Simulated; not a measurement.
# How fast states decay through NbCu3TeSeS2

Wanted: the relaxed cell of NbCu3TeSeS2, its band edges and its decay constants. It is built by putting Te for part of the Se in the NbCu3Se2S2 structure of space group Cmm2, with the volume rescaled by atomic radii. The parent structure comes from the Materials Project.

Calculated with an electronic-structure code; r2SCAN DFT, plane waves, PAW files, in the first sound run; inputs show where later runs differ.

The structure was built from a prototype and need not be the compound's stable phase.

## (1) The starting structure

The structure is monoclinic, space group Cm (No. 8). Conventional cell: a = 7.922 Å, b = 8.138 Å, c = 5.675 Å, α = 90.00°, β = 90.00°, γ = 90.00°. Nb has 2 S at 2.36 Å and 1 Te at 2.48 Å and 1 Se at 2.48 Å nearest. Cu has 2 S at 2.36 Å and 1 Te at 2.54 Å and 1 Se at 2.54 Å nearest. Nearest to Cu lie 2 S at 2.38 Å and 1 Te at 2.51 Å and 1 Se at 2.51 Å. Se has 1 Nb at 2.48 Å and 3 Cu at 2.51 to 2.54 Å nearest. Nearest to Te lie 1 Nb at 2.48 Å and 3 Cu at 2.51 to 2.54 Å. Nearest to S lie 1 Nb at 2.36 Å and 3 Cu at 2.36 to 2.38 Å. It derives from NbCu3Se2S2. Te for part of the Se in the NbCu3Se2S2 structure of space group Cmm2. Farther neighbours and most contacts between anions are not listed.

## (2) Cell and atoms at rest

The substituted atoms don't fit the parent's cell, so cell and atoms relax together. A small smearing keeps the run stable in case the gap closes on the way.

The input, input.yaml:

```yaml
crystal:
  lattice:
    - [3.9609239064, -4.0689182609, 0.0]
    - [3.9609239064, 4.0689182609, 0.0]
    - [0.0, 0.0, 5.6745137668]
  atoms:
    - { symbol: Nb, position: [0.0, 0.0, 0.99759] }
    - { symbol: Cu, position: [0.5, 0.0, 0.014948] }
    - { symbol: Cu, position: [0.0, 0.5, 0.014948] }
    - { symbol: Cu, position: [0.0, 0.0, 0.492275] }
    - { symbol: Se, position: [0.742103, 0.742103, 0.748384] }
    - { symbol: Te, position: [0.257897, 0.257897, 0.748384] }
    - { symbol: S, position: [0.235065, 0.764935, 0.241735] }
    - { symbol: S, position: [0.764935, 0.235065, 0.241735] }
kpoints:
  mp_grid: { grid: [4, 4, 4] }
scf:
  occupations: { method: gaussian, width: 0.03 }
hamiltonian:
  xc: r2scan
output:
  forces: true
  stress: true
relax:
  f_tol: 0.02
  max_steps: 60
  cell: {}
```

Run with:

```bash
dft run input.yaml --threads 2 --pin off --max-ram 4096MiB --backend cpu --events-out ev --progress --plain --runs-dir out
```

Numbers of over 12 decimals in the logs are rounded to 6 here.

The log of the run:

```text
Engine: dft, x86_64-unknown-linux-gnu
Pseudopotentials: kind: paw
Pseudopotential: Nb, paw, valence charge 13, recommended cutoff 500 eV (meta_gga), Nb.paw
Pseudopotential: Cu, paw, valence charge 19, recommended cutoff 500 eV (meta_gga), Cu.paw
Pseudopotential: Se, paw, valence charge 16, recommended cutoff 500 eV (meta_gga), Se.paw
Pseudopotential: Te, paw, valence charge 16, recommended cutoff 500 eV (meta_gga), Te.paw
Pseudopotential: S, paw, valence charge 6, recommended cutoff 500 eV (meta_gga), S.paw
Functional definition: r2SCAN
  parameter k0 = 0.174
  parameter k1 = 0.065
  parameter a1 = 4.9479
  exchange = r2scan_x(k0 = k0, k1 = k1, a1 = a1)
  correlation = r2scan_c
Crystal: 8 atoms, lattice volume = 182.909 Å³
Basis set: ecut = 500 eV, 4653 PW (Γ), exchange–correlation on 180×180×180 points (64 copies of the dense FFT grid, shifted against one another)
Bands: 69, of which v1, the nominal top of the filled ones, is band 57 counted from 1 (56 counted from 0)
Symmetry: 2 space group operations
Space group: Cm (ITA 8), of the structure as read, at distance tolerance 5.7e-5 Å
k-points: 24 of 64 (time reversal used)
Non-local potential: Nb, projectors of the file, l = 0: 3, l = 1: 2, l = 2: 2, l = 3: 1
Non-local potential: Cu, projectors of the file, l = 0: 3, l = 1: 2, l = 2: 3, l = 3: 1
Non-local potential: Se, projectors of the file, l = 0: 2, l = 1: 2, l = 2: 3, l = 3: 1
Non-local potential: Te, projectors of the file, l = 0: 2, l = 1: 2, l = 2: 2, l = 3: 2
Non-local potential: S, projectors of the file, l = 0: 2, l = 1: 2, l = 2: 2
PAW form: soft (Blöchl's): semilocal exchange-correlation on the pseudo side does not see the compensation charge
PAW frozen core: Nb, regenerated for the run's functional (the file was generated under x = pbe(κ = 0.804, μ = 0.219515), c = pbe(β = 0.066725))
PAW frozen core: Cu, regenerated for the run's functional (the file was generated under x = pbe(κ = 0.804, μ = 0.219515), c = pbe(β = 0.066725))
PAW frozen core: Se, regenerated for the run's functional (the file was generated under x = pbe(κ = 0.804, μ = 0.219515), c = pbe(β = 0.066725))
PAW frozen core: Te, regenerated for the run's functional (the file was generated under x = pbe(κ = 0.804, μ = 0.219515), c = pbe(β = 0.066725))
PAW frozen core: S, regenerated for the run's functional (the file was generated under x = pbe(κ = 0.804, μ = 0.219515), c = pbe(β = 0.066725))
PAW one-centre angular grid: Nb, 590 points (default); XC on 160 Gauss nodes
PAW one-centre angular grid: Cu, 590 points (default); XC on 160 Gauss nodes
PAW one-centre angular grid: Se, 590 points (default); XC on 160 Gauss nodes
PAW one-centre angular grid: Te, 590 points (default); XC on 160 Gauss nodes
PAW one-centre angular grid: S, 302 points (default); XC on 160 Gauss nodes
Initial density: superposition of atomic densities (neutral atoms: chi_scale 0, normalization atom), corrected by the library's trained network
Initial wavefunctions: pseudopotential atomic-orbital guess
Functional: x = r2scan, c = r2scan; τ floored in thin density (d = 2e-4 eV/Å³)
SCF iter   1: F=—  HF=-38746.563371 eV  |F-HF|=—  |Δ(HF+E_count)|=         —  Δρ=2.67e-2  dr2=1.12e0  dr2_τ=5.54e-2  ethr=1.77e-3  ⟨swp⟩=6.6  Hψ=6511  notcnv=0  defer=11
preconditioner: auto → Resta (q_TF=auto, 2.522 Å⁻¹)  ε∞=7.2  [insulator: Δε(μ)=1.707 eV  Ē_g=8.690 eV  σ=0.030 eV  W_gap=1.00  n_scr=56 (ndim 8)  ℏωp=21.6 eV  f_vac=0.167  D(μ)=0.00/eV (n_scr^D=0)  ε∞_Penn≈7.2]
SCF iter   2: F=—  HF=-38746.605248 eV  |F-HF|=—  |Δ(HF+E_count)|=   4.19e-2  Δρ=2.50e-2  dr2=8.34e-1  dr2_τ=4.31e-2  ethr=9.81e-4  ⟨swp⟩=2.7  Hψ=2627  notcnv=0  defer=157
SCF iter   3: F=—  HF=-38746.441581 eV  |F-HF|=—  |Δ(HF+E_count)|=   1.64e-1  Δρ=4.57e-3  dr2=2.89e-2  dr2_τ=3.23e-4  ethr=7.31e-4  ⟨swp⟩=2.0  Hψ=2207  notcnv=0  defer=157
SCF iter   4: F=—  HF=-38746.436848 eV  |F-HF|=—  |Δ(HF+E_count)|=   4.73e-3  Δρ=1.14e-3  dr2=1.62e-3  dr2_τ=2.26e-4  ethr=2.53e-5  ⟨swp⟩=2.0  Hψ=2619  notcnv=0  defer=85
automatic band count: iteration 4 solves 66 bands in place of 69: the levels show a gap, and the empty bands left out lie too high to hold charge; the band table lists the bands solved (type scf.n_extra_bands for more)
SCF iter   5: F=—  HF=-38746.437032 eV  |F-HF|=—  |Δ(HF+E_count)|=   1.84e-4  Δρ=7.32e-4  dr2=8.53e-4  dr2_τ=1.60e-5  ethr=1.42e-6  ⟨swp⟩=2.0  Hψ=2397  notcnv=0  defer=85
SCF iter   6: F=—  HF=-38746.437328 eV  |F-HF|=—  |Δ(HF+E_count)|=   2.96e-4  Δρ=6.51e-4  dr2=5.97e-4  dr2_τ=8.57e-6  ethr=7.48e-7  ⟨swp⟩=2.0  Hψ=2785  notcnv=0  defer=85
SCF iter   7: F=—  HF=-38746.437251 eV  |F-HF|=—  |Δ(HF+E_count)|=   7.66e-5  Δρ=3.43e-4  dr2=1.73e-4  dr2_τ=2.37e-6  ethr=5.24e-7  ⟨swp⟩=2.0  Hψ=2795  notcnv=0  defer=85
SCF iter   8: F=—  HF=-38746.437244 eV  |F-HF|=—  |Δ(HF+E_count)|=   7.77e-6  Δρ=6.64e-5  dr2=9.70e-6  dr2_τ=2.16e-7  ethr=1.51e-7  ⟨swp⟩=2.0  Hψ=1916  notcnv=0  defer=85
SCF iter   9: F=—  HF=-38746.437179 eV  |F-HF|=—  |Δ(HF+E_count)|=   6.51e-5  Δρ=3.21e-5  dr2=2.61e-6  dr2_τ=1.83e-7  ethr=8.51e-9  ⟨swp⟩=2.0  Hψ=2553  notcnv=0  defer=85
SCF iter  10: F=—  HF=-38746.437179 eV  |F-HF|=—  |Δ(HF+E_count)|=   3.00e-7  Δρ=1.44e-5  dr2=3.25e-7  dr2_τ=8.76e-9  ethr=2.29e-9  ⟨swp⟩=2.0  Hψ=2554  notcnv=0  defer=85
SCF iter  11: F=—  HF=-38746.437179 eV  |F-HF|=—  |Δ(HF+E_count)|=   1.22e-7  Δρ=1.18e-5  dr2=1.97e-7  dr2_τ=3.64e-9  ethr=8.77e-11  ⟨swp⟩=4.3  Hψ=5485  notcnv=0
SCF iter  12: F=-38746.437179 eV  HF=-38746.437179 eV  |F-HF|=7.48e-8  |Δ(HF+E_count)|=   5.27e-8  Δρ=7.99e-6  dr2=7.65e-8  dr2_τ=4.20e-10  ethr=8.77e-11  ⟨swp⟩=3.0  Hψ=6070  notcnv=0
SCF 1 converged in 12 iterations: F = -38746.437179 eV  dr2 = 7.65e-8
  greatest PAW one-centre occupation: 1.000 electrons in one spin orbital (limit 2), on the Nb atom at site 0 (counted from 0), in its partial waves of l = 0
relax step   1: F+E_penalty+E_count = -38746.43717900 eV  Δ(F+E_penalty+E_count) = +0.000e0 eV  max|allowed force component| = 2.424e0 eV/Å  Δτ_max = 0.0000 Å  P = +0.045 GPa  Ω = 182.909 Å³  (12 SCF iters, dr2 threshold 1.00e-7 eV, accepted)
Crystal: 8 atoms, lattice volume = 181.386 Å³
Basis set: ecut = 500 eV, 4613 PW (Γ), exchange–correlation on 180×180×180 points (64 copies of the dense FFT grid, shifted against one another)
Initial density: handed on by an earlier stage of this run
Initial wavefunctions: those handed on with the density
iter 1 solved again at ethr=1.47e-4 eV; its pass at ethr=3.10e-3 eV (dr2=1.67e-1 eV) is discarded
[...]
SCF iter   2: F=—  HF=-38746.733103 eV  |F-HF|=—  |Δ(HF+E_count)|=   8.93e-2  Δρ=2.31e-3  dr2=6.55e-3  dr2_τ=4.21e-4  ethr=1.62e-5  ⟨swp⟩=2.5  Hψ=3156  notcnv=0
SCF iter   3: F=—  HF=-38746.733047 eV  |F-HF|=—  |Δ(HF+E_count)|=   5.56e-5  Δρ=1.81e-3  dr2=4.53e-3  dr2_τ=9.27e-5  ethr=5.75e-6  ⟨swp⟩=2.0  Hψ=2419  notcnv=0
SCF iter   4: F=—  HF=-38746.732492 eV  |F-HF|=—  |Δ(HF+E_count)|=   5.56e-4  Δρ=5.25e-4  dr2=3.95e-4  dr2_τ=2.42e-5  ethr=3.97e-6  ⟨swp⟩=2.0  Hψ=2246  notcnv=0
SCF iter   5: F=—  HF=-38746.732453 eV  |F-HF|=—  |Δ(HF+E_count)|=   3.93e-5  Δρ=1.69e-4  dr2=4.86e-5  dr2_τ=1.14e-6  ethr=3.46e-7  ⟨swp⟩=2.0  Hψ=2349  notcnv=0
SCF iter   6: F=—  HF=-38746.732469 eV  |F-HF|=—  |Δ(HF+E_count)|=   1.66e-5  Δρ=1.02e-4  dr2=1.71e-5  dr2_τ=1.01e-6  ethr=4.27e-8  ⟨swp⟩=2.0  Hψ=2400  notcnv=0
SCF iter   7: F=—  HF=-38746.732470 eV  |F-HF|=—  |Δ(HF+E_count)|=   1.07e-6  Δρ=9.98e-5  dr2=1.29e-5  dr2_τ=8.84e-8  ethr=1.50e-8  ⟨swp⟩=2.0  Hψ=2952  notcnv=0
SCF iter   8: F=—  HF=-38746.732469 eV  |F-HF|=—  |Δ(HF+E_count)|=   1.56e-6  Δρ=2.73e-5  dr2=1.56e-6  dr2_τ=3.43e-8  ethr=1.13e-8  ⟨swp⟩=2.0  Hψ=1983  notcnv=0
SCF iter   9: F=-38746.732469 eV  HF=-38746.732469 eV  |F-HF|=1.63e-7  |Δ(HF+E_count)|=   5.39e-7  Δρ=1.19e-5  dr2=2.73e-7  dr2_τ=5.66e-9  ethr=7.02e-10  ⟨swp⟩=4.0  Hψ=5126  notcnv=0
SCF 3 converged in 9 iterations: F = -38746.732469 eV  dr2 = 2.73e-7
relax step   3: F+E_penalty+E_count = -38746.73246908 eV  Δ(F+E_penalty+E_count) = -8.710e-2 eV  max|allowed force component| = 3.800e-1 eV/Å  Δτ_max = 0.0390 Å  P = -0.478 GPa  Ω = 180.691 Å³  energy of the carried Pulay correction = +6.009e-4 eV  (9 SCF iters, dr2 threshold 8.00e-7 eV, accepted)
[...]
relax step   4: F+E_penalty+E_count = -38746.74644505 eV  Δ(F+E_penalty+E_count) = -1.398e-2 eV  max|allowed force component| = 1.330e-1 eV/Å  Δτ_max = 0.0224 Å  P = +0.165 GPa  Ω = 180.172 Å³  energy of the carried Pulay correction = +7.427e-4 eV  (9 SCF iters, dr2 threshold 8.00e-7 eV, accepted)
[...]
relax step   5: F+E_penalty+E_count = -38746.74811104 eV  Δ(F+E_penalty+E_count) = -1.666e-3 eV  max|allowed force component| = 5.334e-2 eV/Å  Δτ_max = 0.0199 Å  P = -0.159 GPa  Ω = 180.220 Å³  energy of the carried Pulay correction = +7.296e-4 eV  (7 SCF iters, dr2 threshold 8.00e-7 eV, accepted)
[...]
relax step   6: F+E_penalty+E_count = -38746.74865419 eV  Δ(F+E_penalty+E_count) = -5.431e-4 eV  max|allowed force component| = 2.483e-3 eV/Å  Δτ_max = 0.0075 Å  P = +0.000 GPa  Ω = 180.172 Å³  energy of the carried Pulay correction = +7.428e-4 eV  (8 SCF iters, dr2 threshold 1.78e-7 eV, accepted)
Initial wavefunctions: pseudopotential atomic-orbital guess (no wavefunctions were taken with the density)
iter 1 solved again at ethr=4.10e-7 eV; its pass at ethr=3.10e-3 eV (dr2=4.67e-4 eV) is discarded
SCF iter   1: F=—  HF=-38746.748058 eV  |F-HF|=—  |Δ(HF+E_count)|=         —  Δρ=6.13e-5  dr2=5.02e-7  dr2_τ=2.02e-6  ethr=4.10e-7  ⟨swp⟩=3.1  Hψ=11243  notcnv=0
eigensolver tolerance schedule: the retry pair's looser diagonalisation over-reported the residual by 929.45 of it (diagonalisation noise at 0.14 of the residual, at the tolerance the schedule requests for it); recorded, not acted on — ethr = c·dr2/N_el stays at c = 1.0e-1
preconditioner: auto → Resta (q_TF=auto, 2.528 Å⁻¹)  ε∞=7.5  [insulator: Δε(μ)=1.414 eV  Ē_g=8.528 eV  σ=0.030 eV  W_gap=1.00  n_scr=56 (ndim 8)  ℏωp=21.8 eV  f_vac=0.154  D(μ)=0.00/eV (n_scr^D=0)  ε∞_Penn≈7.5]
SCF iter   2: F=—  HF=-38746.748032 eV  |F-HF|=—  |Δ(HF+E_count)|=   2.59e-5  Δρ=3.85e-5  dr2=6.84e-7  dr2_τ=4.44e-7  ethr=4.40e-10  ⟨swp⟩=2.5  Hψ=3165  notcnv=0
SCF iter   3: F=—  HF=-38746.748037 eV  |F-HF|=—  |Δ(HF+E_count)|=   5.09e-6  Δρ=2.29e-5  dr2=5.91e-7  dr2_τ=5.26e-8  ethr=4.40e-10  ⟨swp⟩=2.0  Hψ=3024  notcnv=0
SCF iter   4: F=—  HF=-38746.748038 eV  |F-HF|=—  |Δ(HF+E_count)|=   2.74e-7  Δρ=2.31e-6  dr2=4.95e-9  dr2_τ=3.36e-10  ethr=4.40e-10  ⟨swp⟩=2.0  Hψ=2234  notcnv=0
SCF iter   5: F=—  HF=-38746.748038 eV  |F-HF|=—  |Δ(HF+E_count)|=   3.11e-9  Δρ=1.33e-6  dr2=2.03e-9  dr2_τ=2.90e-10  ethr=4.34e-12  ⟨swp⟩=2.0  Hψ=2825  notcnv=0
SCF iter   6: F=—  HF=-38746.748038 eV  |F-HF|=—  |Δ(HF+E_count)|=   2.38e-9  Δρ=2.87e-7  dr2=2.21e-10  dr2_τ=3.00e-11  ethr=1.78e-12  ⟨swp⟩=2.0  Hψ=2269  notcnv=0
SCF iter   7: F=-38746.748038 eV  HF=-38746.748038 eV  |F-HF|=1.46e-11  |Δ(HF+E_count)|=  1.38e-10  Δρ=1.32e-7  dr2=3.07e-11  dr2_τ=2.22e-12  ethr=1.00e-12  ⟨swp⟩=5.0  Hψ=6036  notcnv=0
SCF 7 converged in 7 iterations: F = -38746.748038 eV  dr2 = 3.07e-11
relax step   7: F+E_penalty+E_count = -38746.74803762 eV  Δ(F+E_penalty+E_count) = +6.166e-4 eV  max|allowed force component| = 2.495e-3 eV/Å  Δτ_max = 0.0000 Å  P = -0.003 GPa  Ω = 180.172 Å³  stress off target by 1.19e-2 GPa  SCF on the basis re-selected at this cell (its energy is not comparable with the rows above)  (7 SCF iters)
basis re-selected at this cell: Δ(F+E_penalty+E_count) = +6.166e-4 eV, ΔP = -0.004 GPa vs the last step (what re-selecting the basis moved, of the pressure what is left beyond the Pulay correction that the steps carried, after the strain that the cell walked since its last selection, with what the two solves' SCF thresholds leave and, on support functions, any second-order correction that the steps lacked; it is no m [...]
SCF converged after 7 iterations
Free energy (F): -38746.748038 eV
Harris-Foulkes:  -38746.748038 eV  (|F-HF|=1.46e-11)
Internal energy: -38746.748038 eV  (E = F + TS)
E sigma→0 (E₀):  -38746.748038 eV
Fermi energy:    8.770101 eV
--- Per-component energies (eV) ---
  E_band       = -2487.291446
  E_kinetic    = 1804.709978
  E_local      = -24069.389481  (includes V_loc(G=0)·N_el)
  E_nonlocal   = 473.890135
  E_hartree    = 11028.920140
  E_xc         = -814.909233
  E_vxc        = -1012.287471  (∫ρ·V_xc dr)
  E_paw        = -15970.271632  (= ΣΔE_a)
  E_vpaw       = -1804.273411  (= ΣTr[D̂ρ^β])
  E_aug_tail   = 0.000214  (compensation charges beyond the density's cutoff)
  E_vtau       = 62.217978  (kinetic-family band-sum trace: ∫τ·v_τ [+ j·A + Jᵃ·Aᵃ] dr)
  E_ewald      = -11196.902957
  E_core_change = -2.795203  (= ΣΔE_core)
  E_smearing   = -0.000000  (= −TS)
  E_closure    = -0.000000  (closes the sum)
  Σ components = -38746.748038   (vs F -38746.748038, Δ=0.00e0)
--- Forces (eV/Å), atoms counted from 1 ---
  atom   1  Nb     0.00160281    -0.00000000     0.00061006
  atom   2  Cu     0.00010673    -0.00026921    -0.00163061
  atom   3  Cu     0.00010673     0.00026921    -0.00163061
  atom   4  Cu     0.00011960     0.00000000    -0.00067059
  atom   5  Se    -0.00249445     0.00000000    -0.00082110
  atom   6  Te     0.00080659    -0.00000000     0.00124893
  atom   7  S     -0.00012361     0.00069642     0.00144641
  atom   8  S     -0.00012361    -0.00069642     0.00144641
  max |Σ_I F_I| component: 1.11e-6 eV/Å
--- Stress (GPa, compression-positive) ---
       -0.011172       0.000000       0.002946
        0.000000       0.001185      -0.000000
        0.002946      -0.000000       0.000212
  P = ⅓ Tr σ = -0.0033 GPa (-0.033 kbar)
--- Relaxed structure (6 steps of the walk, 6 accepted, 1 SCFs on fresh bases) ---
  F+E_penalty+E_count = -38746.74803762 eV   max|allowed force component| = 2.495e-3 eV/Å   (the final SCF, on the basis selected at the relaxed cell)
  cell:  # Å, volume = 180.1716 Å³
    - [3.917153, -4.080879, 0.058494]
    - [3.917153, 4.080879, 0.058494]
    - [0.083799, 0, 5.636745]
  atoms:
    - { symbol: Nb, position: [-0.00226036, -0.00226036, 1.000971] }
    - { symbol: Cu, position: [0.499354, -0.00333778, 0.017367] }
    - { symbol: Cu, position: [-0.00333778, 0.499354, 0.017367] }
    - { symbol: Cu, position: [-0.0044989, -0.0044989, 0.493063] }
    - { symbol: Se, position: [0.744007, 0.744007, 0.761580] }
    - { symbol: Te, position: [0.277683, 0.277683, 0.727555] }
    - { symbol: S, position: [0.224235, 0.764817, 0.241048] }
    - { symbol: S, position: [0.764817, 0.224235, 0.241048] }
```

Run time: 73 s. Hardware: 2 threads of AMD EPYC 9R45, shared host; peak memory 1 GiB; 2.4 min of CPU time.

Step by step:

```csv
step,energy less that of the first step (eV),largest force component (eV/Å),pressure (GPa),volume (Å³)
1,0.0000,2.4243,0.04,182.91
2,-0.2082,1.3032,-1.17,181.39
3,-0.2953,0.3800,-0.48,180.69
4,-0.3093,0.1330,0.17,180.17
5,-0.3109,0.0533,-0.16,180.22
6,-0.3115,0.0025,0.00,180.17
7*,-0.3109,0.0025,0.00,180.17
```

Relaxation steps marked * repeat the geometry before them on a plane-wave basis chosen anew for their cell, so energy and pressure can jump there.

The run keeps the 2 symmetry operations that it works with, so distortions that break them were not tested.

```csv
cell as run,before,after,change
a (Å),5.678,5.657,-0.4 %
b (Å),5.678,5.657,-0.4 %
c (Å),5.675,5.637,-0.7 %
α (°),90.00,88.82,-1.3 %
β (°),90.00,88.82,-1.3 %
γ (°),91.54,92.34,+0.9 %
volume (Å³/atom),22.86,22.52,-1.5 %
```

The atoms that moved most (Å, as changes of fractional coordinates times the final cell):

```csv
atom,dx,dy,dz,length
Te6,0.153,0.000,-0.115,0.192
Se5,0.016,0.000,0.075,0.076
S8,-0.043,-0.044,-0.005,0.061
S7,-0.043,0.044,-0.005,0.061
Cu4,-0.035,0.000,0.004,0.035
Nb1,-0.017,0.000,0.019,0.026
Cu3,-0.015,0.011,0.013,0.023
Cu2,-0.015,-0.011,0.013,0.023
```

This step gave:

```yaml
free_energy: -38746.7480 eV
fermi_energy: 8.770 eV
pressure: -0.003258 GPa
```

The largest force component on a free atom ends at 0.0025 eV/Å.

(Continued in part 2 of 3.)

[Logs are printed without paths, hosts, clocks, repeated set-up lines and the standing remarks that a program may print on its own settings, such as how far it seeks lower states.]

[Hosts, paths, dates, database ids (printed as entryN), source tags and the programs' standing remarks are cut or masked in the printed files.]
